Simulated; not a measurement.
# AlN/LiF: band offsets and transmission through a thin layer, part 2 of 5

Is the second crystal in AlN/LiF a barrier for electrons, for holes, or both? The lead is AlN rock salt(001) and the layer set into it LiF rock salt(001), on a common net of side 2.878 Å (+0.0 % and +0.0 % against typed lattice constants near PBE's). Layer spacings come from each crystal relaxed along the normal on that net, and the joins take the mean spacing. The first steps treat the bulk crystals alone.

PBE DFT, plane waves, PAW files (the session's first sound run).

So far. Step 3 (The bulk crystal and its band edges, crystal LiF rock …): The searched edges give 8.82 eV, as on the mesh.

The structure was built from a prototype and need not be the compound's stable phase.

**4. Relaxing along the normal, crystal AlN rock salt(001)**

System of this step: AlN. Symmetry: Fm-3m, No. 225, cubic system. The conventional cell has a = 4.070 Å, b = 4.070 Å, c = 4.070 Å, α = 90.00°, β = 90.00°, γ = 90.00°. N has 6 Al at 2.03 to 2.04 Å nearest. Nearest to Al lie 6 N at 2.03 to 2.04 Å. Farther neighbours and most contacts between anions are not listed.

The crystal is held to the common net and relaxed along the normal.

input.yaml

```yaml
crystal:
  lattice:
    - [2.878, 0.0, 0.0]
    - [0.0, 2.878, 0.0]
    - [0.0, 0.0, 4.0699253572]
  atoms:
    - { symbol: "N", position: [0.0, 0.0, 0.0] }
    - { symbol: Al, position: [0.5, 0.5, 0.0] }
    - { symbol: "N", position: [0.5, 0.5, 0.5] }
    - { symbol: Al, position: [0.0, 0.0, 0.5] }
kpoints:
  mp_grid: { grid: [8, 8, 6] }
scf:
  occupations: { method: fixed }
  max_iter: 120
hamiltonian:
  xc: pbe
output: {}
relax:
  f_tol: 0.01
  max_steps: 40
  cell: { fix: [a, b, angles] }
```

The run is started by

```console
$ dft run input.yaml --threads 4 --pin off --max-ram 10240MiB --backend cpu --events-out ev --progress --plain --runs-dir out
```

Numbers of over 12 decimals in the logs are rounded to 6 here.

The program printed:

```text
[...]
Crystal: 4 atoms, lattice volume = 33.711 Å³
Basis set: ecut = 420 eV, 673 PW (Γ), exchange–correlation on 40×40×60 points (8 copies of the dense FFT grid, shifted against one another)
Bands: 12, of which v1, the nominal top of the filled ones, is band 8 counted from 1 (7 counted from 0)
Symmetry: 32 space group operations
[...]
k-points: 60 of 384
[...]
SCF iter   1: F=—  HF=-1847.832315 eV  |F-HF|=—  |Δ(HF+E_count)|=         —  Δρ=1.25e-3  dr2=1.35e-4  ethr=1.77e-3  ⟨swp⟩=5.1  Hψ=3902  notcnv=0  defer=71
[...]
SCF iter   6: F=-1847.833195 eV  HF=-1847.833195 eV  |F-HF|=5.93e-11  |Δ(HF+E_count)|=   4.04e-9  Δρ=5.96e-7  dr2=8.52e-11  ethr=1.63e-11  ⟨swp⟩=1.4  Hψ=2215  notcnv=0
SCF 1 converged in 6 iterations: F = -1847.833195 eV  dr2 = 8.52e-11
[...]
relax step   1: F+E_penalty+E_count = -1847.83319469 eV  Δ(F+E_penalty+E_count) = +0.000e0 eV  max|allowed force component| = 6.656e-30 eV/Å  Δτ_max = 0.0000 Å  P = +0.094 GPa  Ω = 33.711 Å³  fix = [a, b, alpha, beta, gamma]  reactions: a +0.091, b +0.091 GPa  (6 SCF iters, dr2 threshold 1.00e-7 eV, accepted)
Crystal: 4 atoms, lattice volume = 33.713 Å³
[...]
SCF iter   3: F=-1847.833188 eV  HF=-1847.833188 eV  |F-HF|=3.07e-9  |Δ(HF+E_count)|=   2.16e-8  Δρ=4.63e-6  dr2=5.19e-9  ethr=1.53e-10  ⟨swp⟩=2.2  Hψ=2626  notcnv=0
SCF 2 converged in 3 iterations: F = -1847.833188 eV  dr2 = 5.19e-9
relax step   2: F+E_penalty+E_count = -1847.83318836 eV  Δ(F+E_penalty+E_count) = +6.324e-6 eV  max|allowed force component| = 2.169e-30 eV/Å  Δτ_max = 0.0000 Å  P = +0.077 GPa  Ω = 33.713 Å³  energy of the carried Pulay correction = -7.480e-6 eV  fix = [a, b, alpha, beta, gamma]  reactions: a +0.080, b +0.080 GPa  (3 SCF iters, dr2 threshold 2.44e-8 eV, accepted)
Crystal: 4 atoms, lattice volume = 33.719 Å³
[...]
SCF iter   4: F=-1847.833170 eV  HF=-1847.833170 eV  |F-HF|=7.19e-10  |Δ(HF+E_count)|=   6.04e-9  Δρ=1.69e-6  dr2=1.04e-9  ethr=7.92e-11  ⟨swp⟩=4.0  Hψ=2178  notcnv=0
SCF 3 converged in 4 iterations: F = -1847.833170 eV  dr2 = 1.04e-9
relax step   3: F+E_penalty+E_count = -1847.83317029 eV  Δ(F+E_penalty+E_count) = +1.808e-5 eV  max|allowed force component| = 1.146e-30 eV/Å  Δτ_max = 0.0000 Å  P = +0.034 GPa  Ω = 33.719 Å³  energy of the carried Pulay correction = -2.678e-5 eV  fix = [a, b, alpha, beta, gamma]  reactions: a +0.052, b +0.052 GPa  (4 SCF iters, dr2 threshold 1.27e-8 eV, accepted)
[...]
SCF iter   5: F=-1847.833207 eV  HF=-1847.833207 eV  |F-HF|=1.77e-11  |Δ(HF+E_count)|=  7.96e-11  Δρ=3.70e-7  dr2=3.66e-11  ethr=1.00e-12  ⟨swp⟩=2.9  Hψ=2891  notcnv=0
SCF 4 converged in 5 iterations: F = -1847.833207 eV  dr2 = 3.66e-11
relax step   4: F+E_penalty+E_count = -1847.83320736 eV  Δ(F+E_penalty+E_count) = -3.708e-5 eV  max|allowed force component| = 1.233e-30 eV/Å  Δτ_max = 0.0000 Å  P = +0.035 GPa  Ω = 33.719 Å³  fix = [a, b, alpha, beta, gamma]  reactions: a +0.052, b +0.052 GPa  stress off target by 1.58e-4 GPa on what of the cell is left free  SCF on the basis re-selected at this cell (its energy is not comparable with the rows above)  (5 SCF iters)
basis re-selected at this cell: Δ(F+E_penalty+E_count) = -3.708e-5 eV, ΔP = +0.001 GPa vs the last step (what re-selecting the basis moved, of the pressure what is left beyond the Pulay correction that the steps carried, after the strain that the cell walked since its last selection, with what the two solves' SCF thresholds leave and, on support functions, any second-order correction that the steps lacked; it is no m [...]
SCF converged after 5 iterations
Free energy (F): -1847.833207 eV
[...]
Internal energy: -1847.833207 eV  (E = F + TS)
E sigma→0 (E₀):  -1847.833207 eV
Fermi energy:    10.946627 eV
[...]
--- Stress (GPa, compression-positive) ---
        0.052058      -0.000000      -0.000000
        0.000000       0.052058      -0.000000
       -0.000000      -0.000000       0.000158
  P = ⅓ Tr σ = 0.0348 GPa (0.348 kbar)
--- Relaxed structure (3 steps of the walk, 3 accepted, 1 SCFs on fresh bases) ---
[...]
cell:  # Å, volume = 33.7186 Å³
    - [2.878, 0, 0]
    - [0, 2.878, 0]
    - [0, 0, 4.070871]
  atoms:
    - { symbol: N, position: [0, 0, 0] }
    - { symbol: Al, position: [0.5, 0.5, 0] }
    - { symbol: N, position: [0.5, 0.5, 0.500000] }
    - { symbol: Al, position: [0, 0, 0.500000] }
```

Elapsed: 2.7 s, on 4 threads of AMD EPYC 7R43, shared host; peak memory 0.36 GiB; 8.3 s of CPU time.

Little changed from the start: no atom moved by 0.005 Å and no cell edge by 0.1 %.

This step gave:

```
free energy  : -1847.8332 eV
Fermi energy : 10.95 eV
pressure     : 0.03476 GPa
```

**5. The bulk crystal and its band edges, crystal AlN rock salt(001)**

The band edges of the next crystal.

Changes to input.yaml since step 4:

```diff
@@ -4,3 +4,3 @@
     - [0.0, 2.878, 0.0]
-    - [0.0, 0.0, 4.0699253572]
+    - [0.0, 0.0, 4.0708707662]
   atoms:
@@ -12,2 +12,3 @@
   mp_grid: { grid: [8, 8, 6] }
+  band_path: { path: [VBM, CBM], npoints: 24 }
 scf:
@@ -17,6 +18,7 @@
   xc: pbe
-output: {}
-relax:
-  f_tol: 0.01
-  max_steps: 40
-  cell: { fix: [a, b, angles] }
+output:
+  eigenvalues: true
+checkpoint:
+  write: AlN.run
+  compress: false
+  write_wavefunctions: false
```

The program printed:

```text
[...]
Crystal: 4 atoms, lattice volume = 33.719 Å³
Basis set: ecut = 420 eV, 673 PW (Γ)
Bands: 12, of which v1, the nominal top of the filled ones, is band 8 counted from 1 (7 counted from 0)
Symmetry: 32 space group operations
[...]
k-points: 60 of 384
[...]
SCF iter   1: F=—  HF=-1847.832392 eV  |F-HF|=—  |Δ(HF+E_count)|=         —  Δρ=1.25e-3  dr2=1.36e-4  ethr=1.77e-3  ⟨swp⟩=5.2  Hψ=3930  notcnv=0  defer=66
[...]
SCF iter   6: F=-1847.832790 eV  HF=-1847.832790 eV  |F-HF|=1.05e-10  |Δ(HF+E_count)|=   4.01e-9  Δρ=7.28e-7  dr2=1.40e-10  ethr=2.20e-11  ⟨swp⟩=3.9  Hψ=3863  notcnv=0
SCF 1 converged in 6 iterations: F = -1847.832790 eV  dr2 = 1.40e-10
[...]
SCF converged after 6 iterations
Free energy (F): -1847.832790 eV
[...]
Internal energy: -1847.832790 eV  (E = F + TS)
E sigma→0 (E₀):  -1847.832790 eV
Fermi energy:    10.946593 eV
[...]
--- Band table (eV; the first three rows and the last of 60) ---
  k-point 0: bands = [... 4 lower, 8.2039, 10.9452, 10.9452, 10.9466, 15.3832, 16.2670, 16.3276, 22.9883]
  k-point 1: bands = [... 4 lower, 8.3422, 10.2591, 10.6900, 10.6900, 15.8142, 16.5076, 16.9907, 21.8489]
  k-point 2: bands = [... 4 lower, 8.7424, 8.7962, 10.0699, 10.0699, 17.0146, 17.2257, 18.2417, 20.0065]
  k-point 59: bands = [... 4 lower, 5.3603, 5.3603, 7.0932, 7.0932, 18.8486, 18.8486, 21.5396, 21.5396]
```

Run time: 2.2 s. Hardware: 4 threads; peak memory 0.31 GiB; 6.5 s of CPU time.

This step gave:

```yaml
free_energy: -1847.8328 eV
gap_on_the_k_mesh: 4.435 eV
gap_on_path: 4.435 eV, by band count; negative where bands overlap
edge_places_on_path: 0, 1.544 1/A along the path
```

The electronic bands at the labelled points (eV, zero at the Fermi level (highest filled level under fixed occupations); v1 is the highest filled band, c1 the lowest empty one):

| point | v4 | v3 | v2 | v1 | c1 | c2 | c3 | c4 |
| --- | --- | --- | --- | --- | --- | --- | --- | --- |
| VBM | -2.74 | 0.00 | 0.00 | 0.00 | 4.44 | 5.32 | 5.38 | 12.04 |
| halfway | -3.86 | -3.79 | -1.59 | -1.59 | 7.46 | 7.50 | 7.90 | 10.59 |
| CBM | -2.75 | -2.75 | -2.74 | -2.74 | 4.43 | 4.43 | 5.32 | 5.32 |

The searched edges give 4.43 eV, as on the mesh.

**6. T(E) of the stack, stack AlN 9 / LiF 1, barrier thickness 2.03 Å**

This step: PBE DFT, plane waves, PAW files; ballistic transmission by layer matching, the first crystal as both leads.

System of this step: AlN (9) / LiF (1). The cell holds 20 atoms: 9 N, 9 Al, 1 F and 1 Li. Cell: a = 2.878 Å, b = 2.878 Å, c = 20.352 Å, α = 90.0°, β = 90.0°, γ = 90.0°. Regions: 0: AlN, 18 atoms (9 N and 9 Al); 1: LiF, 2 atoms (1 F and 1 Li). The structure's axis is c.

The layer is set into the first crystal, whose middle serves as both leads. T(E) is solved over a window about the lead's gap, at the wavevectors (0, 0) and (0.5, 0.5).

input.yaml

```yaml
crystal:
  lattice:
    - [2.878, 0.0, 0.0]
    - [0.0, 2.878, 0.0]
    - [0.0, 0.0, 20.352268843]
  atoms:
    - { symbol: "N", position: [0.0, 0.0, 0.0] }
    - { symbol: Al, position: [0.5, 0.5, 0.0] }
    - { symbol: "N", position: [0.5, 0.5, 0.1000102445] }
    - { symbol: Al, position: [0.0, 0.0, 0.1000102445] }
    - { symbol: "N", position: [0.0, 0.0, 0.200020489] }
    - { symbol: Al, position: [0.5, 0.5, 0.200020489] }
    - { symbol: "N", position: [0.5, 0.5, 0.3000307335] }
    - { symbol: Al, position: [0.0, 0.0, 0.3000307335] }
    - { symbol: "N", position: [0.0, 0.0, 0.400040978] }
    - { symbol: Al, position: [0.5, 0.5, 0.400040978] }
    - { symbol: "N", position: [0.5, 0.5, 0.5000512225] }
    - { symbol: Al, position: [0.0, 0.0, 0.5000512225] }
    - { symbol: "N", position: [0.0, 0.0, 0.600061467] }
    - { symbol: Al, position: [0.5, 0.5, 0.600061467] }
    - { symbol: "N", position: [0.5, 0.5, 0.7000717115] }
    - { symbol: Al, position: [0.0, 0.0, 0.7000717115] }
    - { symbol: "N", position: [0.0, 0.0, 0.800081956] }
    - { symbol: Al, position: [0.5, 0.5, 0.800081956] }
    - { symbol: F, position: [0.5, 0.5, 0.900040978] }
    - { symbol: Li, position: [0.0, 0.0, 0.900040978] }
kpoints:
  mp_grid: { grid: [8, 8, 1] }
scf:
  occupations: { method: fixed }
  max_iter: 120
hamiltonian:
  xc: pbe
output:
  eigenvalues: true
  transmission:
    leads: [[8, 10]]
    kpoints: [[0.0, 0.0], [0.5, 0.5]]
    e_range: [-1.5, 6.4]
    de: 0.1
  write_potential: true
  write_density: true
  volumetric_format: npy
```

The program printed:

```text
[...]
Crystal: 20 atoms, lattice volume = 168.575 Å³
Basis set: ecut = 420 eV, 3289 PW (Γ)
Bands: 61, of which v1, the nominal top of the filled ones, is band 41 counted from 1 (40 counted from 0)
Symmetry: 16 space group operations
[...]
k-points: 15 of 64
[...]
SCF iter   1: F=—  HF=-9330.541587 eV  |F-HF|=—  |Δ(HF+E_count)|=         —  Δρ=2.69e-3  dr2=3.70e-2  ethr=1.77e-3  ⟨swp⟩=5.5  Hψ=3516  notcnv=0  defer=248
[...]
SCF iter   7: F=-9330.531865 eV  HF=-9330.531865 eV  |F-HF|=6.81e-9  |Δ(HF+E_count)|=   1.94e-7  Δρ=4.99e-6  dr2=3.33e-8  ethr=1.22e-10  ⟨swp⟩=20.7  Hψ=6929  notcnv=0
SCF 1 converged in 7 iterations: F = -9330.531865 eV  dr2 = 3.33e-8
[...]
transmission: 11 of 62 steps passed
transmission: 19 of 62 steps passed
[...]
transmission: 62 of 62 steps passed
SCF converged after 7 iterations
Free energy (F): -9330.531865 eV
[...]
Internal energy: -9330.531865 eV  (E = F + TS)
E sigma→0 (E₀):  -9330.531865 eV
Fermi energy:    10.410926 eV
[...]
--- Band table (eV; the first three rows and the last of 15) ---
  k-point 0: bands = [... 37 lower, 10.1608, 10.2726, 10.4109, 10.4109, 14.9143, 15.1532, 15.5218, 15.8952, ... 16 higher]
  k-point 1: bands = [... 37 lower, 10.1447, 10.1464, 10.2305, 10.3723, 15.3798, 15.6157, 15.9483, 16.6521, ... 16 higher]
  k-point 2: bands = [... 37 lower, 9.7871, 9.8310, 10.0668, 10.2243, 15.7500, 16.3744, 16.6600, 17.1406, ... 16 higher]
  k-point 14: bands = [... 37 lower, 7.5856, 7.6238, 8.2198, 8.3650, 14.2837, 15.2383, 15.2862, 15.5196, ... 16 higher]
--- Transmission ---
  basis      : 69 plane waves across, 31 finite elements along
  points     : 2, as listed
  energies   : 80 from -1.500000 to 6.400000 eV about the Fermi level, 0.100000 eV apart; the leads are filled to 1.936395 eV, and channels, transmission and decay are at 1.900000 eV
  crystal 0  : N1Al1, at the sites [8, 10], period 2.0354 Å, over 18.32 Å; its Hamiltonian steps by up to 0.8 meV
    offset         : up to 0.0000 Å between an atom of the period and one for which it stands
    channels       : 0.000000e0 a spin
    conductance    : none, the energies end too early or step too widely for 300 K: set another output.transmission.e_range or a lower de, or, where they end at an eighth of basis.ecutwfc, a higher one
    slowest decay  : 0.3164 /Å at (0.0000, 0.0000)
  junction   : crystal 0 to crystal 0, 8.46 to 26.78 Å
    transmission   : 0.000000e0 a spin
[...]
```

Elapsed: 8.8 s, on 4 threads; peak memory 0.63 GiB.

A gap read on the k-mesh alone can miss the band edges.

Numbers from this step:

```yaml
free_energy: -9330.5319 eV
fermi_energy: 10.41 eV
gap_on_the_k_mesh: 3.873 eV
potential_step_in_the_lower_lead: 0.8 meV
slowest_decay_in_the_lead_at_its_filling_level: 0.3164 Å⁻¹
```

One spin. The transmission, mean over the listed wavevectors by energy, zero at the highest filled level on the SCF mesh:

energy (eV), transmission, mean over the listed wavevectors and a bar:
```
  -1.5000      0.113 ####
  -1.3000      0.108 ####
  -1.0000      0.095 ####
  -0.8000      0.083 ###
  -0.5000      0.061 ##
  -0.3000      0.043 ##
   0.0000      0.010 
   0.2000      0.000 
   0.5000      0.000 
   0.7000      0.000 
   1.0000      0.000 
   1.2000      0.000 
   1.5000      0.000 
   1.7000      0.000 
   2.0000      0.000 
   2.2000      0.000 
   2.5000      0.000 
   2.7000      0.000 
   3.0000      0.000 
   3.2000      0.000 
   3.5000      0.000 
   3.7000      0.000 
   4.0000      0.000 
   4.2000      0.000 
   4.5000      0.000 
   4.6000      0.576 #######################
   4.7000      0.542 #####################
   5.0000      0.426 #################
   5.2000      0.390 ###############
   5.5000      0.757 ##############################
   5.7000      0.668 ##########################
   6.0000      0.557 ######################
   6.2000      0.496 ####################
```

Lower lead, k parallel (0, 0); values up to 1.5 1/Å, a degenerate pair printed once or twice; energies at which all values exceed this have no row. Im kz of the slowest decaying states against energy, zero at the highest filled level on the SCF mesh:

| energy (eV) | decay 1 (Å⁻¹) | decay 2 (Å⁻¹) | decay 3 (Å⁻¹) | decay 4 (Å⁻¹) |
| --- | --- | --- | --- | --- |
| -1.50 | 0.910 | 1.37 | - | - |
| -1.20 | 0.887 | 1.34 | - | - |
| -0.90 | 0.864 | 1.31 | - | - |
| -0.60 | 0.841 | 1.27 | - | - |
| -0.20 | 0.808 | 1.23 | - | - |
| 0.00 | 0.792 | 1.21 | - | - |
| 0.10 | 0.0397 | 0.0684 | 0.783 | 1.20 |
| 0.40 | 0.159 | 0.270 | 0.758 | 1.16 |
| 0.70 | 0.214 | 0.364 | 0.731 | 1.13 |
| 1.00 | 0.252 | 0.430 | 0.703 | 1.09 |
| 1.30 | 0.280 | 0.481 | 0.674 | 1.06 |
| 1.70 | 0.307 | 0.533 | 0.632 | 1.00 |
| 2.00 | 0.320 | 0.564 | 0.599 | 0.962 |
| 2.30 | 0.329 | 0.564 | 0.590 | 0.919 |
| 2.60 | 0.334 | 0.526 | 0.611 | 0.873 |
| 2.90 | 0.334 | 0.485 | 0.629 | 0.826 |
| 3.20 | 0.330 | 0.439 | 0.644 | 0.775 |
| 3.60 | 0.319 | 0.368 | 0.659 | 0.701 |
| 3.90 | 0.303 | 0.305 | 0.641 | 0.668 |
| 4.20 | 0.219 | 0.285 | 0.574 | 0.675 |
| 4.50 | 0.0539 | 0.258 | 0.497 | 0.680 |
| 4.80 | 0.222 | 0.407 | 0.683 | - |
| 5.10 | 0.170 | 0.288 | 0.685 | - |
| 5.50 | 0.685 | - | - | - |
| 5.80 | 0.683 | - | - | - |
| 6.10 | 0.679 | - | - | - |
| 6.40 | 0.675 | - | - | - |

Lower lead, k parallel (0.5, 0.5); values up to 1.5 1/Å, a degenerate pair printed once or twice; energies at which all values exceed this have no row. Table of Im kz of the slowest decaying states by energy, zero at the highest filled level on the SCF mesh:

| energy (eV) | decay 1 (Å⁻¹) | decay 2 (Å⁻¹) |
| --- | --- | --- |
| -1.50 | 0.311 | 0.368 |
| -1.20 | 0.337 | 0.393 |
| -1.00 | 0.351 | 0.406 |
| -0.70 | 0.369 | 0.420 |
| -0.40 | 0.382 | 0.431 |
| -0.10 | 0.392 | 0.437 |
| 0.00 | 0.395 | 0.438 |
| 0.10 | 0.397 | 0.439 |
| 0.40 | 0.403 | 0.440 |
| 0.70 | 0.406 | 0.438 |
| 1.00 | 0.406 | 0.434 |
| 1.20 | 0.405 | 0.429 |
| 1.50 | 0.402 | 0.420 |
| 1.80 | 0.397 | 0.409 |
| 2.00 | 0.393 | 0.400 |
| 2.30 | 0.383 | 0.384 |
| 2.60 | 0.364 | 0.374 |
| 2.90 | 0.341 | 0.361 |
| 3.10 | 0.323 | 0.351 |
| 3.40 | 0.292 | 0.333 |
| 3.70 | 0.255 | 0.313 |
| 3.90 | 0.224 | 0.298 |
| 4.20 | 0.163 | 0.271 |
| 4.50 | 0.0389 | 0.238 |
| 4.80 | 0.198 | - |
| 5.00 | 0.163 | - |
| 5.30 | 0.0832 | - |
| 5.60 | - | - |
| 5.90 | - | - |
| 6.10 | - | - |
| 6.40 | - | - |

At the listed wavevectors the lead's channels close after +0.00 eV and open again at +4.60 eV (grid energies). At +4.80 eV, 0.2 eV over the upper of these grid energies, the mean transmission is 0.50, and at -0.20 eV it is 0.033. In the worse lead the potential repeats within 0.8 meV, which the program lets pass.

[end of part 2 of 5]

[Logs are printed without paths, hosts, clocks, repeated set-up lines and the standing remarks that a program may print on its own settings, such as how far it seeks lower states.]

[Hosts, paths, dates, database ids (printed as entryN), source tags and the programs' standing remarks are cut or masked in the printed files.]
